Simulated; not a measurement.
# Screening in SiC (P6_3mc)

Wanted: ε∞ of SiC (P6_3mc) from perturbation theory, a sum over states and the RPA step of G0W0, with cost.

Calculated with an electronic-structure code; linear response on r2SCAN, plane waves, PAW.

### 1. The structure

The structure is hexagonal, space group P6_3mc (No. 186). Conventional cell: a = 3.079 Å, b = 3.079 Å, c = 20.146 Å, α = 90.00°, β = 90.00°, γ = 120.00°. Nearest to Si lie 4 C at 1.88 to 1.89 Å. Si has 4 C at 1.88 to 1.89 Å nearest. Nearest to C lie 4 Si at 1.88 to 1.89 Å. C has 4 Si at 1.88 to 1.89 Å nearest. Farther neighbours are not listed.

The cell and positions come from the Crystallography Open Database and are kept as given unless a step says otherwise. The default PAW set here is soft_2. Its files were made with PBE.

### 2. Response to a homogeneous field

The response to a uniform field gives ε∞, a yardstick for the screening that GW builds on its mesh.

This step: dielectric response by perturbation theory, r2SCAN, plane waves, PAW.

Input file input.yaml:

```yaml
crystal:
  lattice:
    - [3.079, 0.0, 0.0]
    - [-1.5395, 2.6664922183, 0.0]
    - [0.0, 0.0, 20.146]
  atoms:
    - { symbol: Si, position: [0.3333333333, 0.6666666667, 0.25] }
    - { symbol: Si, position: [0.6666666667, 0.3333333333, 0.75] }
    - { symbol: Si, position: [0.3333333333, 0.6666666667, 0.625] }
    - { symbol: Si, position: [0.6666666667, 0.3333333333, 0.125] }
    - { symbol: Si, position: [0.0, 0.0, 0.0] }
    - { symbol: Si, position: [0.0, 0.0, 0.5] }
    - { symbol: Si, position: [0.3333333333, 0.6666666667, 0.875] }
    - { symbol: Si, position: [0.6666666667, 0.3333333333, 0.375] }
    - { symbol: C, position: [0.3333333333, 0.6666666667, 0.969] }
    - { symbol: C, position: [0.6666666667, 0.3333333333, 0.469] }
    - { symbol: C, position: [0.0, 0.0, 0.094] }
    - { symbol: C, position: [0.0, 0.0, 0.594] }
    - { symbol: C, position: [0.3333333333, 0.6666666667, 0.344] }
    - { symbol: C, position: [0.6666666667, 0.3333333333, 0.844] }
    - { symbol: C, position: [0.3333333333, 0.6666666667, 0.719] }
    - { symbol: C, position: [0.6666666667, 0.3333333333, 0.219] }
kpoints:
  mp_grid: { grid: [9, 9, 2] }
hamiltonian:
  xc: r2scan
scf:
  occupations: { method: fixed }
dielectric: {}
```

The run is started by

```
dft run input.yaml --threads 3 --pin off --max-ram 92160MiB --backend cuda --events-out ev --progress --plain --runs-dir out --devices 1 --max-vram 13GiB  # rebuilt from the run's record
```

Numbers of over 12 decimals in the logs are rounded to 6 here.

Log:

```text
GPUs: using 1 of 1 available (devices: 1).
Engine: dft, x86_64-unknown-linux-gnu
Pseudopotentials: kind: paw
Pseudopotential: Si, paw, valence charge 4, recommended cutoff 500 eV (meta_gga), Si.paw
Pseudopotential: C, paw, valence charge 4, recommended cutoff 500 eV (meta_gga), C.paw
Functional definition: r2SCAN
  parameter k0 = 0.174
  parameter k1 = 0.065
  parameter a1 = 4.9479
  exchange = r2scan_x(k0 = k0, k1 = k1, a1 = a1)
  correlation = r2scan_c
device memory: the entry about to start is reckoned to put 3.5 GiB on a device that reports 43.4 GiB free (of which the cap on the GPU budget leaves the run 13.0 GiB)
GPU FFT provider: cuFFT
GPU libraries: cuBLAS 13.8.2, cuFFT 12.4.0, cuSOLVER 12.3.4
Crystal: 16 atoms, lattice volume = 165.401 Å³
Basis set: ecut = 500 eV, 4225 PW (Γ), exchange–correlation on 96×96×600 points (64 copies of the dense FFT grid, shifted against one another)
Bands: 48, of which v1, the nominal top of the filled ones, is band 32 counted from 1 (31 counted from 0)
Symmetry: 12 space group operations
k-points: 50 of 162 (irreducible under 2 space group operations, time reversal used)
Non-local potential: Si, projectors of the file, l = 0: 2, l = 1: 2, l = 2: 2
Non-local potential: C, projectors of the file, l = 0: 2, l = 1: 2, l = 2: 1
PAW form: soft (Blöchl's): semilocal exchange-correlation on the pseudo side does not see the compensation charge
PAW frozen core: Si, regenerated for the run's functional (the file was generated under x = pbe(κ = 0.804, μ = 0.219515), c = pbe(β = 0.066725))
PAW frozen core: C, regenerated for the run's functional (the file was generated under x = pbe(κ = 0.804, μ = 0.219515), c = pbe(β = 0.066725))
PAW one-centre angular grid: Si, 302 points (default); XC on 160 Gauss nodes
PAW one-centre angular grid: C, 302 points (default); XC on 239 of its mesh's 2573 points in the sphere
Initial density: superposition of atomic densities (neutral atoms: chi_scale 0, normalization atom), corrected by the library's trained network
Initial wavefunctions: pseudopotential atomic-orbital guess
GPU buffer pool allocated for 86400 grid points (all kernels)
GPU transforms: local potential and band sums: pruned to the plane-wave sphere, on 24×24×150
Functional: x = r2scan, c = r2scan; τ floored in thin density (d = 2e-4 eV/Å³)
SCF iter   1: F=—  HF=-7130.316980 eV  |F-HF|=—  |Δ(HF+E_count)|=         —  Δρ=5.85e-3  dr2=3.87e-2  dr2_τ=1.56e0  ethr=1.77e-3  ⟨swp⟩=5.1  Hψ=9401  notcnv=0  defer=686
preconditioner: auto → none  [insulator: Δε(μ)=2.201 eV  Ē_g=12.839 eV  n_scr=14 (ndim 8)  ℏωp=23.1 eV  f_vac=0.000  ε∞_Penn≈4.2]
SCF iter   2: F=—  HF=-7130.671400 eV  |F-HF|=—  |Δ(HF+E_count)|=   3.54e-1  Δρ=4.05e-3  dr2=1.50e-2  dr2_τ=3.27e-4  ethr=6.05e-5  ⟨swp⟩=3.0  Hψ=4604  notcnv=0  defer=700
SCF iter   3: F=—  HF=-7130.678155 eV  |F-HF|=—  |Δ(HF+E_count)|=   6.75e-3  Δρ=1.76e-3  dr2=3.42e-2  dr2_τ=4.42e-4  ethr=2.34e-5  ⟨swp⟩=3.6  Hψ=4078  notcnv=0  defer=698
SCF iter   4: F=—  HF=-7130.671418 eV  |F-HF|=—  |Δ(HF+E_count)|=   6.74e-3  Δρ=5.89e-4  dr2=1.92e-3  dr2_τ=3.32e-5  ethr=2.34e-5  ⟨swp⟩=3.6  Hψ=3621  notcnv=0  defer=700
SCF iter   5: F=—  HF=-7130.671176 eV  |F-HF|=—  |Δ(HF+E_count)|=   2.42e-4  Δρ=1.86e-4  dr2=5.37e-5  dr2_τ=5.09e-6  ethr=3.00e-6  ⟨swp⟩=2.5  Hψ=3402  notcnv=0  defer=700
SCF iter   6: F=—  HF=-7130.671239 eV  |F-HF|=—  |Δ(HF+E_count)|=   6.31e-5  Δρ=5.78e-5  dr2=2.84e-6  dr2_τ=1.47e-7  ethr=8.39e-8  ⟨swp⟩=2.1  Hψ=3232  notcnv=0  defer=595
SCF iter   7: F=—  HF=-7130.671082 eV  |F-HF|=—  |Δ(HF+E_count)|=   1.57e-4  Δρ=1.85e-5  dr2=6.68e-7  dr2_τ=3.30e-8  ethr=4.43e-9  ⟨swp⟩=2.3  Hψ=3621  notcnv=0  defer=565
SCF iter   8: F=—  HF=-7130.671082 eV  |F-HF|=—  |Δ(HF+E_count)|=   7.72e-8  Δρ=5.98e-6  dr2=5.31e-8  dr2_τ=9.62e-10  ethr=1.04e-9  ⟨swp⟩=2.0  Hψ=2977  notcnv=0  defer=565
SCF iter   9: F=—  HF=-7130.671082 eV  |F-HF|=—  |Δ(HF+E_count)|=  1.31e-10  Δρ=3.39e-6  dr2=9.17e-9  dr2_τ=2.11e-10  ethr=8.29e-11  ⟨swp⟩=2.1  Hψ=2675  notcnv=0  defer=565
SCF iter  10: F=—  HF=-7130.671082 eV  |F-HF|=—  |Δ(HF+E_count)|=   5.19e-9  Δρ=7.67e-7  dr2=9.14e-10  dr2_τ=4.34e-11  ethr=1.43e-11  ⟨swp⟩=2.4  Hψ=3168  notcnv=0  defer=565
SCF iter  11: F=-7130.671082 eV  HF=-7130.671082 eV  |F-HF|=8.28e-11  |Δ(HF+E_count)|=  2.83e-10  Δρ=3.20e-7  dr2=9.21e-11  dr2_τ=3.22e-12  ethr=1.00e-12  ⟨swp⟩=11.9  Hψ=13133  notcnv=0
SCF 1 converged in 11 iterations: F = -7130.671082 eV  dr2 = 9.21e-11
  greatest PAW one-centre occupation: 0.659 electrons in one spin orbital (limit 2), on the C atom at site 13 (counted from 0), in its partial waves of l = 0
the response reads at least the filled bands of the reference SCF and the lowest empty band at each k-point, and that SCF's band table does not vouch for those bands. The notice of the band table in this run's record says why
device memory: the entry about to start is reckoned to put 0.8 GiB on a device that reports 42.1 GiB free (of which the cap on the GPU budget leaves the run 12.8 GiB)
NSCF: frozen V_eff on 1 k-points
device memory: the entry about to start is reckoned to put 0.8 GiB on a device that reports 42.0 GiB free (of which the cap on the GPU budget leaves the run 12.8 GiB)
NSCF: frozen V_eff on 1 k-points
device memory: the entry about to start is reckoned to put 0.8 GiB on a device that reports 41.7 GiB free (of which the cap on the GPU budget leaves the run 12.8 GiB)
NSCF: frozen V_eff on 1 k-points
device memory: the entry about to start is reckoned to put 0.8 GiB on a device that reports 41.3 GiB free (of which the cap on the GPU budget leaves the run 12.8 GiB)
NSCF: frozen V_eff on 1 k-points
device memory: the entry about to start is reckoned to put 0.1 GiB (of the 0.3 GiB reckoned in all, the device holds 0.2 GiB already) on a device that reports 41.0 GiB free (of which the cap on the GPU budget leaves the run 12.8 GiB)
device memory: the entry about to start is reckoned to put 7.0 GiB (of the 7.2 GiB reckoned in all, the device holds 0.2 GiB already) on a device that reports 40.7 GiB free (of which the cap on the GPU budget leaves the run 12.8 GiB)
DFPT response loops at Γ: preconditioner auto → Resta (q_TF=auto, 2.329 Å⁻¹)  ε∞=5.2 (no band partly filled); β = 1.00, the filter's whole step (`scf.mixing.beta` (0.50) is not read by the response loops at its default; to damp them type it under 1.00, their step now; it binds the ground state too); Broyden in place of MSR1
── the response to a field inside a basis, on 10×10×2 k-points: an SCF that follows is theirs, and a resumed run solves both again ──
device memory: the entry about to start is reckoned to put 0.9 GiB on a device that reports 50.5 GiB free (of which the cap on the GPU budget leaves the run 12.8 GiB)
GPU FFT provider: cuFFT
GPU libraries: cuBLAS 13.8.2, cuFFT 12.4.0, cuSOLVER 12.3.4
Bands: 33, of which v1, the nominal top of the filled ones, is band 32 counted from 1 (31 counted from 0)
k-points: 30 of 200 (irreducible under 4 space group operations, time reversal used)
Initial density: handed on by an earlier stage of this run
Initial wavefunctions: pseudopotential atomic-orbital guess (no wavefunctions were taken with the density)
GPU buffer pool allocated for 86400 grid points (all kernels)
GPU transforms: band sums: pruned to the plane-wave sphere, on 24×24×150
Eigensolver: Dense (30 Hₖ)
SCF iter   1: F=—  HF=-7129.769357 eV  |F-HF|=—  |Δ(HF+E_count)|=         —  Δρ=7.15e-4  dr2=3.63e-4  dr2_τ=8.74e-5  ethr=1.00e-1
preconditioner: auto → none  [insulator: Δε(μ)=2.305 eV  Ē_g=10.192 eV  n_scr=14 (ndim 8)  ℏωp=23.1 eV  f_vac=0.000  ε∞_Penn≈6.1]
SCF iter   2: F=—  HF=-7129.769519 eV  |F-HF|=—  |Δ(HF+E_count)|=   1.62e-4  Δρ=3.64e-4  dr2=6.89e-5  dr2_τ=1.22e-5  ethr=5.67e-7
SCF iter   3: F=—  HF=-7129.769560 eV  |F-HF|=—  |Δ(HF+E_count)|=   4.06e-5  Δρ=1.03e-4  dr2=1.64e-5  dr2_τ=2.32e-6  ethr=1.08e-7
SCF iter   4: F=—  HF=-7129.769559 eV  |F-HF|=—  |Δ(HF+E_count)|=   1.23e-6  Δρ=2.39e-5  dr2=5.44e-6  dr2_τ=6.44e-8  ethr=2.57e-8
SCF iter   5: F=—  HF=-7129.769558 eV  |F-HF|=—  |Δ(HF+E_count)|=   1.07e-6  Δρ=1.15e-5  dr2=2.57e-7  dr2_τ=3.78e-9  ethr=8.50e-9
SCF iter   6: F=-7129.769558 eV  HF=-7129.769558 eV  |F-HF|=2.34e-8  |Δ(HF+E_count)|=   6.96e-8  Δρ=3.00e-6  dr2=3.01e-8  dr2_τ=2.00e-9  ethr=4.01e-10
SCF 1 converged in 6 iterations: F = -7129.769558 eV  dr2 = 3.01e-8
  greatest PAW one-centre occupation: 0.659 electrons in one spin orbital (limit 2), on the C atom at site 12 (counted from 0), in its partial waves of l = 0
device memory: the entry about to start is reckoned to put 0.1 GiB (of the 0.2 GiB reckoned in all, the device holds 0.1 GiB already) on a device that reports 47.7 GiB free (of which the cap on the GPU budget leaves the run 12.8 GiB)
device memory: the entry about to start is reckoned to put 5.4 GiB on a device that reports 43.5 GiB free (of which the cap on the GPU budget leaves the run 12.8 GiB)
DFPT response loops at Γ: preconditioner auto → Resta (q_TF=auto, 2.329 Å⁻¹)  ε∞=5.1 (no band partly filled); β = 1.00, the filter's whole step (`scf.mixing.beta` (0.50) is not read by the response loops at its default; to damp them type it under 1.00, their step now; it binds the ground state too); Broyden in place of MSR1
SCF converged after 11 iterations
Free energy (F): -7130.671082 eV
Harris-Foulkes:  -7130.671082 eV  (|F-HF|=8.28e-11)
Internal energy: -7130.671082 eV  (E = F + TS)
E sigma→0 (E₀):  -7130.671082 eV
Fermi energy:    9.401185 eV
--- Per-component energies (eV) ---
  E_band       = 204.247170
  E_kinetic    = 1088.201759
  E_local      = -830.289561  (includes V_loc(G=0)·N_el)
  E_nonlocal   = 402.871876
  E_hartree    = 260.566020
  E_xc         = -810.862330
  E_vxc        = -949.113524  (∫ρ·V_xc dr)
  E_paw        = -4962.311486  (= ΣΔE_a)
  E_vpaw       = -73.110821  (= ΣTr[D̂ρ^β])
  E_aug_tail   = 0.000066  (compensation charges beyond the density's cutoff)
  E_vtau       = 44.555166  (kinetic-family band-sum trace: ∫τ·v_τ [+ j·A + Jᵃ·Aᵃ] dr)
  E_ewald      = -2278.037772
  E_core_change = -0.809654  (= ΣΔE_core)
  E_smearing   = -0.000000  (= −TS)
  E_closure    = -0.000000  (closes the sum)
  Σ components = -7130.671082   (vs F -7130.671082, Δ=0.00e0)
--- Band table (eV; the first three rows and the last of 50) ---
  k-point 0: bands = [... 28 lower, 9.2175, 9.3992, 9.3992, 9.4012, 15.1822, 15.2475, 15.5821, 15.8464, ... 12 higher]
  k-point 1: bands = [... 28 lower, 9.3428, 9.3428, 9.3428, 9.3428, 15.2102, 15.2102, 15.6901, 15.6901, ... 12 higher]
  k-point 2: bands = [... 28 lower, 9.0084, 9.0581, 9.2663, 9.3031, 15.3505, 15.4982, 15.6215, 16.0163, ... 12 higher]
  k-point 49: bands = [... 28 lower, 7.4343, 7.4343, 8.0982, 8.0982, 13.9401, 13.9401, 14.3404, 14.3404, ... 12 higher]
--- Dielectric response (ions clamped): 3 representative field directions + reference, inside a basis on a mesh of 200 k-points (Σ response iterations 12) ---
  ε∞ (high-frequency dielectric tensor):
        6.532501    -0.000000    -0.000000
       -0.000000     6.532501     0.000000
       -0.000000     0.000000     6.712851
  Born effective charges Z* (e; rows j = field, columns β = displacement):
    site 0:
         2.69652   -0.00000   -0.00000
        -0.00000    2.69652    0.00000
         0.00000   -0.00000    2.60522
    site 1:
         2.69652   -0.00000   -0.00000
        -0.00000    2.69652   -0.00000
        -0.00000    0.00000    2.60522
    site 2:
         2.71868   -0.00000    0.00000
        -0.00000    2.71868   -0.00000
         0.00000   -0.00000    2.77833
    site 3:
         2.71868   -0.00000   -0.00000
        -0.00000    2.71868    0.00000
        -0.00000    0.00000    2.77833
    site 4:
         2.72271   -0.00000   -0.00000
        -0.00000    2.72271    0.00000
        -0.00000    0.00000    2.77293
    site 5:
         2.72271   -0.00000    0.00000
        -0.00000    2.72271   -0.00000
         0.00000   -0.00000    2.77293
    site 6:
         2.70514   -0.00000   -0.00000
        -0.00000    2.70514    0.00000
        -0.00000    0.00000    2.86436
    site 7:
         2.70514   -0.00000   -0.00000
        -0.00000    2.70514    0.00000
         0.00000   -0.00000    2.86436
    site 8:
        -2.70841    0.00000   -0.00000
         0.00000   -2.70841   -0.00000
        -0.00000    0.00000   -2.74410
    site 9:
        -2.70841    0.00000   -0.00000
         0.00000   -2.70841    0.00000
        -0.00000   -0.00000   -2.74410
    site 10:
        -2.71701    0.00000   -0.00000
         0.00000   -2.71701    0.00000
        -0.00000    0.00000   -2.77733
    site 11:
        -2.71701    0.00000    0.00000
         0.00000   -2.71701   -0.00000
         0.00000   -0.00000   -2.77733
    site 12:
        -2.72342    0.00000    0.00000
         0.00000   -2.72342   -0.00000
        -0.00000    0.00000   -2.70443
    site 13:
        -2.72342    0.00000   -0.00000
         0.00000   -2.72342    0.00000
         0.00000   -0.00000   -2.70443
    site 14:
        -2.69422    0.00000   -0.00000
         0.00000   -2.69422    0.00000
         0.00000   -0.00000   -2.79497
    site 15:
        -2.69422    0.00000    0.00000
         0.00000   -2.69422   -0.00000
        -0.00000    0.00000   -2.79497
  Z* charge neutrality: 2.432e-2 e pre-enforcement
  solved inside a basis spanned on kpoints, on 10×10×2 k-points, its susceptibility summed on 14×14×2: ε∞ is read to err by 5.5e-2, Z* by 2.1e-2 e (field_mesh: kpoints solves on kpoints); Z* is corrected for what the basis lacks
```

It took 72 s on 1 × NVIDIA H100 80GB HBM3 (shared by 6 runs) with 3 threads of AMD EPYC 7R13 (Zen 3), shared host; peak memory 3.6 GiB; 2.4 min of CPU time.

The column dr2 measures how far the density is from self-consistency, as an energy; F and HF (Harris–Foulkes) agree once it is small.

Numbers from this step:

```yaml
stated_error_of_eps_infinity: 0.055
```

One over ε∞ averages 0.15, under the quarter of exact exchange in PBE0, which by this rule of thumb may open the gap too far.

High-frequency dielectric tensor:

```
6.53 0.00 0.00
0.00 6.53 0.00
0.00 0.00 6.71
```

Born effective charge (e), principal values of the symmetric part by kind of site:

| atom | atoms with these values | low | middle | high | mean |
| --- | --- | --- | --- | --- | --- |
| Si1 | 2 | 2.61 | 2.70 | 2.70 | 2.67 |
| Si3 | 4 | 2.72 | 2.72 | 2.78 | 2.74 |
| Si7 | 2 | 2.71 | 2.71 | 2.86 | 2.76 |
| C9 | 2 | -2.74 | -2.71 | -2.71 | -2.72 |
| C11 | 2 | -2.78 | -2.72 | -2.72 | -2.74 |
| C13 | 2 | -2.72 | -2.72 | -2.70 | -2.72 |
| C15 | 2 | -2.79 | -2.69 | -2.69 | -2.73 |

In full for Si7:

```
2.71 0.00 0.00
0.00 2.71 0.00
0.00 0.00 2.86
```

(Continued in part 2 of 2.)

[Paths, hosts, dates, memory and timing lines, banners, echoed tables and standing remarks are left out of the program output.]

[Logs are printed without paths, hosts, clocks, repeated set-up lines and the standing remarks that a program may print on its own settings, such as how far it seeks lower states.]

[Runs of the session that timed out or met a known fault of the program may be left out.]

[Cells called generated may have been cut or substituted from an entry of the Crystallography Open Database or the Materials Project.]

[Hosts, paths, dates, database ids (printed as entryN), source tags and the programs' standing remarks are cut or masked in the printed files.]
